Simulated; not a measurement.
# Electroresistance of NbB2/GaN/NbC, part 4 of 6

Aim: does the conductance of NbB2/GaN/NbC change when the barrier's polarity is reversed? The lower electrode is NbB2 AlB2(0001), the upper one NbC rock salt(111); the barrier is GaN zinc blende(111) (whole bilayers). In the first transport cell, after relaxation, the nearest pair of electrode and barrier is Nb–N at 2.09 Å, along the normal, at the lower face and Nb–Ga at 3.07 Å, at a slant, at the upper one. All share a net of side 3.11 Å, which strains the lower electrode by +0.0 %, the upper one by -2.3 % and the barrier by -3.3 %, against typed lattice constants near PBE's. The first steps treat the bulk electrodes alone.

PBE DFT, plane waves, PAW files (the session's first sound run).

So far, transmission at the Fermi level (a spin, zone mean): step 5 (T(E) of the junction, polarity N face on the lower …) 0.00139. Also channels of the lower lead: step 5 1.41.

### 6. Conductance on a fine mesh, polarity N face on the lower electrode, gap between the electrodes 13.4 Å

Level of this step: PBE DFT, plane waves, PAW files; ballistic transmission by layer matching between semi-infinite leads.

The conductance needs T(E) within ten thermal energies of the Fermi level, on steps under 1.5 kT, and a finer mesh (30×30), since the current can rest on few wavevectors.

Contents of input.yaml:

```yaml
crystal:
  lattice:
    - [3.11, 0.0, 0.0]
    - [-1.555, 2.6933390058, 0.0]
    - [0.0, 0.0, 68.8195288789]
  atoms:
    - { symbol: Nb, position: [0.0, 0.0, 0.1017153142] }
    - { symbol: B, position: [0.33333333, 0.66666667, 0.1259076751] }
    - { symbol: B, position: [0.66666667, 0.33333333, 0.1259076751] }
    - { symbol: Nb, position: [0.0, 0.0, 0.1501000361] }
    - { symbol: B, position: [0.33333333, 0.66666667, 0.1742923971] }
    - { symbol: B, position: [0.66666667, 0.33333333, 0.1742923971] }
    - { symbol: Nb, position: [0.0, 0.0, 0.1984847581] }
    - { symbol: B, position: [0.33333333, 0.66666667, 0.2226771191] }
    - { symbol: B, position: [0.66666667, 0.33333333, 0.2226771191] }
    - { symbol: Nb, position: [0.0, 0.0, 0.2468694801] }
    - { symbol: B, position: [0.33333333, 0.66666667, 0.2710618411] }
    - { symbol: B, position: [0.66666667, 0.33333333, 0.2710618411] }
    - { symbol: Nb, position: [0.0, 0.0, 0.2952542021] }
    - { symbol: B, position: [0.33333333, 0.66666667, 0.3194465631] }
    - { symbol: B, position: [0.66666667, 0.33333333, 0.3194465631] }
    - { symbol: Nb, position: [0.0, 0.0, 0.3436389241] }
    - { symbol: B, position: [0.33333333, 0.66666667, 0.3678312851] }
    - { symbol: B, position: [0.66666667, 0.33333333, 0.3678312851] }
    - { symbol: Nb, position: [0.0, 0.0, 0.392023646] }
    - { symbol: B, position: [0.33333333, 0.66666667, 0.416216007] }
    - { symbol: B, position: [0.66666667, 0.33333333, 0.416216007] }
    - { symbol: Nb, position: [0.0, 0.0, 0.4393139627] }
    - { symbol: "N", position: [0.0, 0.0, 0.4696792016] }
    - { symbol: Ga, position: [0.33333333, 0.66666667, 0.4802847572] }
    - { symbol: "N", position: [0.33333333, 0.66666667, 0.5085677777] }
    - { symbol: Ga, position: [0.66666667, 0.33333333, 0.5191027666] }
    - { symbol: "N", position: [0.66666667, 0.33333333, 0.5472970688] }
    - { symbol: Ga, position: [0.0, 0.0, 0.5578747707] }
    - { symbol: "N", position: [0.0, 0.0, 0.5861156054] }
    - { symbol: Ga, position: [0.33333333, 0.66666667, 0.5977590942] }
    - { symbol: Nb, position: [0.66666667, 0.33333333, 0.634014469] }
    - { symbol: C, position: [0.0, 0.0, 0.6502750586] }
    - { symbol: Nb, position: [0.33333333, 0.66666667, 0.6693527223] }
    - { symbol: C, position: [0.66666667, 0.33333333, 0.6884303859] }
    - { symbol: Nb, position: [0.0, 0.0, 0.7075080495] }
    - { symbol: C, position: [0.33333333, 0.66666667, 0.7265857132] }
    - { symbol: Nb, position: [0.66666667, 0.33333333, 0.7456633768] }
    - { symbol: C, position: [0.0, 0.0, 0.7647410404] }
    - { symbol: Nb, position: [0.33333333, 0.66666667, 0.7838187041] }
    - { symbol: C, position: [0.66666667, 0.33333333, 0.8028963677] }
    - { symbol: Nb, position: [0.0, 0.0, 0.8219740313] }
    - { symbol: C, position: [0.33333333, 0.66666667, 0.841051695] }
    - { symbol: Nb, position: [0.66666667, 0.33333333, 0.8601293586] }
    - { symbol: C, position: [0.0, 0.0, 0.8792070222] }
    - { symbol: Nb, position: [0.33333333, 0.66666667, 0.8982846858] }
kpoints:
  mp_grid: { grid: [12, 12, 1] }
scf:
  occupations: { method: fermi_dirac, width: 0.1 }
  max_iter: 150
hamiltonian:
  xc: pbe
output:
  transmission:
    kmesh: [30, 30]
    e_range: [-0.26, 0.27]
    de: 0.0375
    leads: [[9, 12], [37, 39]]
```

Started as:

```bash
> dft run input.yaml --threads 4 --pin off --max-ram 12288MiB --backend cpu --events-out ev --progress --plain --runs-dir out
```

Numbers of over 12 decimals in the logs are rounded to 6 here.

Output:

```text
[...]
Crystal: 45 atoms, lattice volume = 576.452 Å³
Basis set: ecut = 420 eV, 11209 PW (Γ)
Bands: 220, of which v1, the nominal top of the filled ones, is band 175 counted from 1 (174 counted from 0)
Symmetry: 6 space group operations
[...]
k-points: 19 of 144 (time reversal used)
[...]
SCF iter   1: F=—  HF=-93467.898673 eV  |F-HF|=—  |Δ(HF+E_count)|=         —  Δρ=8.98e-3  dr2=1.21e2  ethr=1.77e-3  ⟨swp⟩=7.6  Hψ=19063  notcnv=0  defer=20
[...]
SCF iter  10: F=-93467.575163 eV  HF=-93467.575163 eV  |F-HF|=2.49e-8  |Δ(HF+E_count)|=   2.76e-9  Δρ=1.12e-6  dr2=2.94e-8  ethr=2.86e-11  ⟨swp⟩=13.3  Hψ=13214  notcnv=0
SCF 1 converged in 10 iterations: F = -93467.575163 eV  dr2 = 2.94e-8
[...]
transmission: 504 of 5005 steps passed
transmission: 1001 of 5005 steps passed
[...]
transmission: 5005 of 5005 steps passed
SCF converged after 10 iterations
Free energy (F): -93467.575163 eV
[...]
Internal energy: -93467.036805 eV  (E = F + TS)
E sigma→0 (E₀):  -93467.305984 eV
Entropy (-TS):   -0.538358 eV (-11.964 meV/atom)
Fermi energy:    13.366083 eV
[...]
--- Band table (eV; the first three rows and the last of 19) ---
  k-point 0: bands = [... 171 lower, 12.5880, 12.6378, 12.8137, 12.8137, 12.8189, 12.8189, 12.9159, 12.9258, ... 41 higher]
  k-point 1: bands = [... 171 lower, 12.5711, 12.6352, 12.6534, 12.7920, 12.8247, 12.8925, 12.9994, 13.0340, ... 41 higher]
  k-point 2: bands = [... 171 lower, 12.7675, 12.8699, 12.9030, 12.9221, 12.9963, 13.1015, 13.1762, 13.1980, ... 41 higher]
  k-point 18: bands = [... 171 lower, 13.6260, 13.6300, 14.1896, 14.1949, 14.2018, 14.3062, 14.3743, 14.4173, ... 41 higher]
--- Transmission ---
  basis      : 73 plane waves across, 55 finite elements along
  points     : 91, standing for a mesh of 30 x 30
  filling    : by the input's occupations and mesh, since the crystals that have channels conduct as metals do. If one of these is a semiconductor, that mesh has misplaced its level
[...]
filled         : 11.0 meV under the level at which it is neutral
    channels       : 1.345556e0 a spin
    conductance    : 1.2415e15 S/m² at 300 K; may be off by some 0.0 % by where its bands' edges are placed, 5.5 % from the k-mesh, 0.4 % from the distance to neutral
    slowest decay  : 0.0390 /Å at (0.3333, 0.3333)
[...]
filled         : 10.6 meV over the level at which it is neutral
    channels       : 1.206667e0 a spin
[...]
slowest decay  : 0.2250 /Å at (0.3333, 0.3000)
  junction   : crystal 0 to crystal 1, 20.06 to 51.19 Å
    transmission   : 1.826628e-3 a spin
    conductance    : 1.9292e12 S/m² at 300 K (1.2301e12 on every other point, 1.8904e12 on every other energy)
    error estimate : 2.0 % from the energy spacing and 0.0 % from band edges of the leads and from resonances (wavevectors taken as independent; lower de), 32.7 % from the k-mesh, 64.4 % from the steps of its leads' Hamiltonians or their offsets (lay more layers), 3.4 % from the distance to neutral
    resistance     : 5.1751e-1 Ω µm² beyond half of each lead's own
```

Elapsed: 2.1 min, on 4 threads of Intel Xeon 6975P-C (Granite Rapids), shared host; peak memory 3.7 GiB.

Numbers from this step:

```
transmission at the Fermi level (a spin, zone mean) : 0.001827
channels of the lower lead                          : 1.346
channels of the upper lead                          : 1.207
ballistic conductance of the lower lead             : 1.24e15 S/m²
ballistic conductance of the upper lead             : 1.11e15 S/m²
junction conductance                                : 1.93e12 S/m²
error estimates by source, in the log's order       : 2, 0, 32.7, 64.4, 3.4 %
resistance-area product beyond the leads            : 0.5175 Ω um²
```

One spin. Transmission, zone mean against energy, zero at the Fermi level:

```tsv
energy (eV)	transmission, zone mean
-0.260	0.00196
-0.223	0.00285
-0.185	0.00195
-0.147	0.00340
-0.110	0.00180
-0.072	0.00163
-0.035	0.00179
0.003	0.00183
0.040	0.00207
0.077	0.00255
0.115	0.00249
0.152	0.00261
0.190	0.00303
0.228	0.00250
0.265	0.00296
```

One spin. Table of open channels, zone mean by energy, zero at the Fermi level:

```tsv
energy (eV)	lower lead	upper lead
-0.260	1.15	1.10
-0.223	1.19	1.12
-0.185	1.19	1.13
-0.147	1.27	1.14
-0.110	1.31	1.14
-0.072	1.33	1.14
-0.035	1.29	1.19
0.003	1.35	1.21
0.040	1.34	1.21
0.077	1.40	1.22
0.115	1.42	1.25
0.152	1.47	1.26
0.190	1.46	1.27
0.228	1.50	1.29
0.265	1.58	1.28
```

Transmission over k1 and k2. At 0.0025 eV from the Fermi level; zeros and values more than six decades under the largest are shown at that floor.

log10 of the mean of each cell; the least values stand at a floor. Values, 12 rows by 16 columns:
```
-5.3 -5.4 -2.9 -2.1 -2.8 -2.5 -2.1 -3.3 -7.6 -5.2 -4.5 -3.8 -3.6 -3.7 -4.3 -4.8
-2.6 -2.8 -3.2 -2.4 -2.6 -3.2 -2.4 -2.7 -7.6 -2.7 -2.7 -3.0 -4.2 -5.0 -4.1 -3.9
-3.0 -2.1 -2.4 -3.1 -3.2 -3.7 -4.0 -3.1 -3.3 -2.3 -2.1 -2.9 -3.4 -4.2 -4.3 -3.5
-2.5 -2.7 -3.1 -3.8 -3.2 -2.7 -2.4 -2.3 -3.0 -3.6 -3.1 -3.0 -2.8 -2.6 -4.1 -3.8
-3.2 -2.0 -2.4 -3.7 -3.8 -2.2 -2.6 -2.7 -2.3 -2.6 -3.5 -3.2 -2.2 -2.1 -4.2 -5.0
-5.5 -3.3 -3.0 -3.2 -3.2 -2.3 -2.6 -3.3 -3.2 -2.7 -2.3 -3.1 -3.0 -3.0 -4.9 -5.9
-5.5 -5.2 -3.0 -2.4 -3.0 -2.8 -2.3 -2.6 -3.1 -2.7 -2.3 -2.6 -3.2 -2.9 -2.4 -3.4
-2.7 -4.4 -2.7 -2.0 -2.7 -4.1 -3.8 -2.3 -2.3 -2.4 -2.1 -2.7 -4.0 -3.3 -2.4 -2.2
-3.2 -3.9 -3.9 -3.2 -2.9 -2.8 -2.8 -3.0 -3.1 -3.5 -3.4 -3.2 -3.2 -3.1 -2.6 -2.8
-2.6 -4.0 -5.1 -4.3 -3.4 -2.4 -2.0 -2.6 -3.4 -3.2 -4.1 -3.8 -3.0 -3.1 -2.2 -2.2
-4.5 -4.1 -4.1 -4.5 -3.9 -4.2 -4.2 -4.5 -7.6 -2.2 -2.2 -2.8 -2.3 -2.2 -4.9 -4.2
-5.8 -4.8 -2.9 -2.9 -3.3 -2.6 -4.7 -5.5 -7.6 -3.5 -2.3 -2.7 -2.6 -2.3 -4.2 -5.8
```
Columns: k1 (b1) from -0.5 to 0.467; rows upwards: k2 (b2) from -0.5 to 0.467.

G = 1.9e12 S/m² (1/G = 0.518 Ω µm²). The largest error estimate is 64 %, from the leads' potential steps. In the worse lead the potential repeats within 35 meV, which the program flags as too much for a lead, so G carries that doubt. By hand, Landauer's formula with T at one energy: G = (e²/h) ΣT / A = 3.874e-5 S × 0.00365 / 8.376 Å² = 1.7e12 S/m², with T summed over both spins. The printed value averages T over the Fermi window and is 1.1 times this.

### 7. Relaxing the interfaces, polarity Ga face on the lower electrode

This step: PBE DFT, plane waves, PAW files.

System of this step: NbB2/GaN/NbC. The cell holds 18 atoms: 4 B, 4 Nb, 4 Ga, 4 N and 2 C. Cell: a = 3.110 Å, b = 3.110 Å, c = 38.366 Å, α = 90.0°, β = 90.0°, γ = 120.0°. Vacuum lies along c.

The new interface needs a relaxation of its own, since bond lengths at the faces set the dipole and the overlap. A short slab in vacuum serves: only the barrier and the layers next to it are taken over, and later cells can add or drop layers in the barrier's middle. The dipole correction removes the field that unlike faces would set up across the vacuum.

Contents of input.yaml:

```yaml
crystal:
  lattice:
    - [3.11, 0.0, 0.0]
    - [-1.555, 2.6933390058, 0.0]
    - [0.0, 0.0, 38.3657641213]
  atoms:
    - { symbol: B, position: [0.33333333, 0.66666667, 0.2085192406] }
    - { symbol: B, position: [0.66666667, 0.33333333, 0.2085192406] }
    - { symbol: Nb, position: [0.0, 0.0, 0.251786983] }
    - { symbol: B, position: [0.33333333, 0.66666667, 0.2950547255] }
    - { symbol: B, position: [0.66666667, 0.33333333, 0.2950547255] }
    - { symbol: Nb, position: [0.0, 0.0, 0.3383224679] }
    - { symbol: Ga, position: [0.33333333, 0.66666667, 0.3980109108] }
    - { symbol: "N", position: [0.0, 0.0, 0.415528425] }
    - { symbol: Ga, position: [0.0, 0.0, 0.4680809677] }
    - { symbol: "N", position: [0.66666667, 0.33333333, 0.485598482] }
    - { symbol: Ga, position: [0.66666667, 0.33333333, 0.5381510246] }
    - { symbol: "N", position: [0.33333333, 0.66666667, 0.5556685389] }
    - { symbol: Ga, position: [0.33333333, 0.66666667, 0.6082210816] }
    - { symbol: "N", position: [0.0, 0.0, 0.6257385958] }
    - { symbol: Nb, position: [0.0, 0.0, 0.688294368] }
    - { symbol: C, position: [0.33333333, 0.66666667, 0.7226898318] }
    - { symbol: Nb, position: [0.66666667, 0.33333333, 0.7570852956] }
    - { symbol: C, position: [0.0, 0.0, 0.7914807594] }
kpoints:
  mp_grid: { grid: [8, 8, 1] }
scf:
  occupations: { method: fermi_dirac, width: 0.1 }
  max_iter: 150
hamiltonian:
  xc: pbe
efield:
  axis: 3
  dipole_correction: true
relax:
  f_tol: 0.04
  max_steps: 90
output:
  forces: true
```

Output:

```text
[...]
Crystal: 18 atoms, lattice volume = 321.363 Å³
Basis set: ecut = 420 eV, 6225 PW (Γ), exchange–correlation on 48×48×540 points (8 copies of the dense FFT grid, shifted against one another)
Bands: 90, of which v1, the nominal top of the filled ones, is band 72 counted from 1 (71 counted from 0)
Symmetry: 6 space group operations
[...]
k-points: 10 of 64 (time reversal used)
[...]
SCF iter   1: F=—  HF=-36005.772958 eV  |F-HF|=—  |Δ(HF+E_count)|=         —  Δρ=6.70e-3  dr2=1.60e0  ethr=1.77e-3  p=-0.060 e·Å  D=-3.40e-2 V/Å  ΔV_dip=1.30 eV  dr2_dipole=1.85e0  V_vac-E_F(+/−)=6.87/5.57 eV  ⟨swp⟩=7.3  Hψ=4069  notcnv=0  defer=18
[...]
SCF iter   6: F=-36005.707576 eV  HF=-36005.707582 eV  |F-HF|=6.68e-6  |Δ(HF+E_count)|=   1.11e-5  Δρ=5.09e-5  dr2=1.63e-5  ethr=2.78e-8  p=-0.015 e·Å  D=-8.18e-3 V/Å  ΔV_dip=0.31 eV  dr2_dipole=1.08e-8  V_vac-E_F(+/−)=6.47/6.16 eV  ⟨swp⟩=3.6  Hψ=3988  notcnv=0
SCF 1 converged in 6 iterations: F = -36005.707576 eV  dr2 = 1.63e-5
[...]
relax step   1: F+E_penalty+E_count = -36005.70757570 eV  Δ(F+E_penalty+E_count) = +0.000e0 eV  max|allowed force component| = 2.972e0 eV/Å  Δτ_max = 0.0000 Å  (6 SCF iters, dr2 threshold 4.00e-5 eV, accepted)
[...]
SCF iter   6: F=-36006.457525 eV  HF=-36006.457548 eV  |F-HF|=2.27e-5  |Δ(HF+E_count)|=   7.57e-5  Δρ=9.15e-5  dr2=5.18e-5  ethr=6.94e-8  p=-0.022 e·Å  D=-1.23e-2 V/Å  ΔV_dip=0.47 eV  dr2_dipole=5.11e-7  V_vac-E_F(+/−)=6.68/6.21 eV  ⟨swp⟩=4.0  Hψ=4179  notcnv=0
SCF 2 converged in 6 iterations: F = -36006.457525 eV  dr2 = 5.18e-5
relax step   2: F+E_penalty+E_count = -36006.45752523 eV  Δ(F+E_penalty+E_count) = -7.499e-1 eV  max|allowed force component| = 1.584e0 eV/Å  Δτ_max = 0.1944 Å  (6 SCF iters, dr2 threshold 1.00e-4 eV, accepted)
[...]
SCF iter   8: F=-36006.733806 eV  HF=-36006.733808 eV  |F-HF|=1.54e-6  |Δ(HF+E_count)|=   7.15e-6  Δρ=1.98e-5  dr2=2.28e-6  ethr=4.77e-8  p=-0.025 e·Å  D=-1.40e-2 V/Å  ΔV_dip=0.54 eV  dr2_dipole=1.06e-6  V_vac-E_F(+/−)=6.75/6.22 eV  ⟨swp⟩=4.3  Hψ=2557  notcnv=0
SCF 3 converged in 8 iterations: F = -36006.733806 eV  dr2 = 2.28e-6
[...]
relax step   3: F+E_penalty+E_count = -36006.73380646 eV  Δ(F+E_penalty+E_count) = -2.763e-1 eV  max|allowed force component| = 5.281e-1 eV/Å  Δτ_max = 0.1934 Å  (8 SCF iters, dr2 threshold 1.00e-4 eV, accepted)
[...]
relax step   4: F+E_penalty+E_count = -36006.80283424 eV  Δ(F+E_penalty+E_count) = -6.903e-2 eV  max|allowed force component| = 4.226e-1 eV/Å  Δτ_max = 0.1667 Å  (7 SCF iters, dr2 threshold 3.10e-5 eV, accepted)
[...]
relax step   5: F+E_penalty+E_count = -36006.80879834 eV  Δ(F+E_penalty+E_count) = -5.964e-3 eV  max|allowed force component| = 1.205e-1 eV/Å  Δτ_max = 0.0415 Å  (6 SCF iters, dr2 threshold 1.98e-5 eV, accepted)
[...]
relax step   6: F+E_penalty+E_count = -36006.81080869 eV  Δ(F+E_penalty+E_count) = -2.010e-3 eV  max|allowed force component| = 4.181e-2 eV/Å  Δτ_max = 0.0289 Å  (8 SCF iters, accepted)
SCF iter   1: F=—  HF=-36006.811262 eV  |F-HF|=—  |Δ(HF+E_count)|=         —  Δρ=3.02e-4  dr2=1.38e-3  ethr=5.86e-6  p=-0.027 e·Å  D=-1.49e-2 V/Å  ΔV_dip=0.57 eV  dr2_dipole=7.70e-5  V_vac-E_F(+/−)=6.79/6.21 eV  ⟨swp⟩=2.0  Hψ=1461  notcnv=0  defer=41
[...]
SCF iter   7: F=-36006.810942 eV  HF=-36006.810942 eV  |F-HF|=6.09e-9  |Δ(HF+E_count)|=   1.76e-8  Δρ=1.23e-6  dr2=1.02e-8  ethr=6.94e-11  p=-0.027 e·Å  D=-1.49e-2 V/Å  ΔV_dip=0.57 eV  dr2_dipole=2.80e-9  V_vac-E_F(+/−)=6.79/6.21 eV  ⟨swp⟩=5.1  Hψ=3385  notcnv=0
SCF 7 converged in 7 iterations: F = -36006.810942 eV  dr2 = 1.02e-8
relax step   7: F+E_penalty+E_count = -36006.81094211 eV  Δ(F+E_penalty+E_count) = -1.334e-4 eV  max|allowed force component| = 8.217e-3 eV/Å  Δτ_max = 0.0029 Å  (7 SCF iters, accepted)
SCF converged after 7 iterations
Free energy (F): -36006.810942 eV
[...]
Internal energy: -36006.677640 eV  (E = F + TS)
E sigma→0 (E₀):  -36006.744291 eV
Entropy (-TS):   -0.133302 eV (-7.406 meV/atom)
Fermi energy:    6.122222 eV
Dipole field:    D = -0.014991 V/Å  (p = -0.026624 e·Å, saw-weighted, corrected)
Work function:   Φ+ = 6.7885 eV   Φ− = 6.2133 eV
[...]
--- Forces (eV/Å), atoms counted from 1 ---
  atom   1  B      0.00000000    -0.00000000    -0.00033408
  atom   2  B      0.00000000     0.00000000    -0.00024010
  atom   3  Nb     0.00000000    -0.00000000    -0.00004021
  atom   4  B     -0.00000000     0.00000000     0.00124839
  atom   5  B      0.00000000     0.00000000     0.00104242
  atom   6  Nb     0.00000000     0.00000000    -0.00022207
  atom   7  Ga     0.00000000     0.00000000    -0.00411971
  atom   8  N      0.00000000     0.00000000     0.00440979
  atom   9  Ga     0.00000000     0.00000000    -0.00400165
  atom  10  N      0.00000000     0.00000000     0.00150883
  atom  11  Ga     0.00000000     0.00000000     0.00099950
  atom  12  N      0.00000000     0.00000000     0.00096312
  atom  13  Ga     0.00000000     0.00000000    -0.00821582
  atom  14  N      0.00000000    -0.00000000     0.00731661
  atom  15  Nb     0.00000000     0.00000000    -0.00391199
  atom  16  C      0.00000000     0.00000000     0.00655240
  atom  17  Nb     0.00000000     0.00000000    -0.00196395
  atom  18  C      0.00000000     0.00000000    -0.00097636
  max |Σ_I F_I| component: 1.51e-5 eV/Å
--- Relaxed structure (7 steps of the walk, 7 accepted, 0 SCFs on fresh bases) ---
  F+E_penalty+E_count = -36006.81094211 eV   max|allowed force component| = 8.217e-3 eV/Å
  atoms:
    - { symbol: B, position: [0.333333, 0.666667, 0.213449] }
    - { symbol: B, position: [0.666667, 0.333333, 0.213411] }
    - { symbol: Nb, position: [-2.2615654192881255e-17, -1.8046835067146403e-17, 0.256142] }
    - { symbol: B, position: [0.333333, 0.666667, 0.299007] }
    - { symbol: B, position: [0.666667, 0.333333, 0.298921] }
[...]
- { symbol: Ga, position: [0.333333, 0.666667, 0.398885] }
    - { symbol: N, position: [-2.2615654192881255e-17, -1.8046835067146403e-17, 0.418792] }
    - { symbol: Ga, position: [-2.2615654192881255e-17, -1.8046835067146403e-17, 0.469740] }
    - { symbol: N, position: [0.666667, 0.333333, 0.488136] }
    - { symbol: Ga, position: [0.666667, 0.333333, 0.539222] }
    - { symbol: N, position: [0.333333, 0.666667, 0.557577] }
    - { symbol: Ga, position: [0.333333, 0.666667, 0.608789] }
[...]
- { symbol: C, position: [0.333333, 0.666667, 0.711289] }
    - { symbol: Nb, position: [0.666667, 0.333333, 0.751397] }
    - { symbol: C, position: [-2.2615654192881255e-17, -1.8046835067146403e-17, 0.777968] }
```

It took 23 s on 4 threads; peak memory 1.1 GiB.

The steps of the relaxation:

```tsv
step	energy less that of the first step (eV)	largest force component (eV/Å)
1	0.0000	2.9721
2	-0.7499	1.5842
3	-1.0262	0.5281
4	-1.0953	0.4226
5	-1.1012	0.1205
6	-1.1032	0.0418
7	-1.1034	0.0082
```

The run keeps the 6 symmetry operations that it works with, so distortions that break them were not tested.

The atoms that moved most (Å):

```tsv
atom	dx	dy	dz	length
C18	0.000	0.000	-0.518	0.518
C16	0.000	0.000	-0.437	0.437
Nb17	0.000	0.000	-0.218	0.218
Nb15	0.000	0.000	-0.214	0.214
B1	0.000	0.000	0.189	0.189
B2	0.000	0.000	0.188	0.188
Nb3	0.000	0.000	0.167	0.167
B4	0.000	0.000	0.152	0.152
```

This step gave:

```
free energy               : -36006.8109 eV
Fermi energy              : 6.122 eV
work function, upper face : 6.788 eV
work function, lower face : 6.213 eV
dipole moment             : -0.02662 e·Å
dipole field              : -0.01499 V/Å
```

The largest force component on a free atom ends at 0.0082 eV/Å. The work functions of the outer faces are 6.21 and 6.79 eV.

[end of part 4 of 6]

[Logs are printed without paths, hosts, clocks, repeated set-up lines and the standing remarks that a program may print on its own settings, such as how far it seeks lower states.]

[Hosts, paths, dates, database ids (printed as entryN), source tags and the programs' standing remarks are cut or masked in the printed files.]
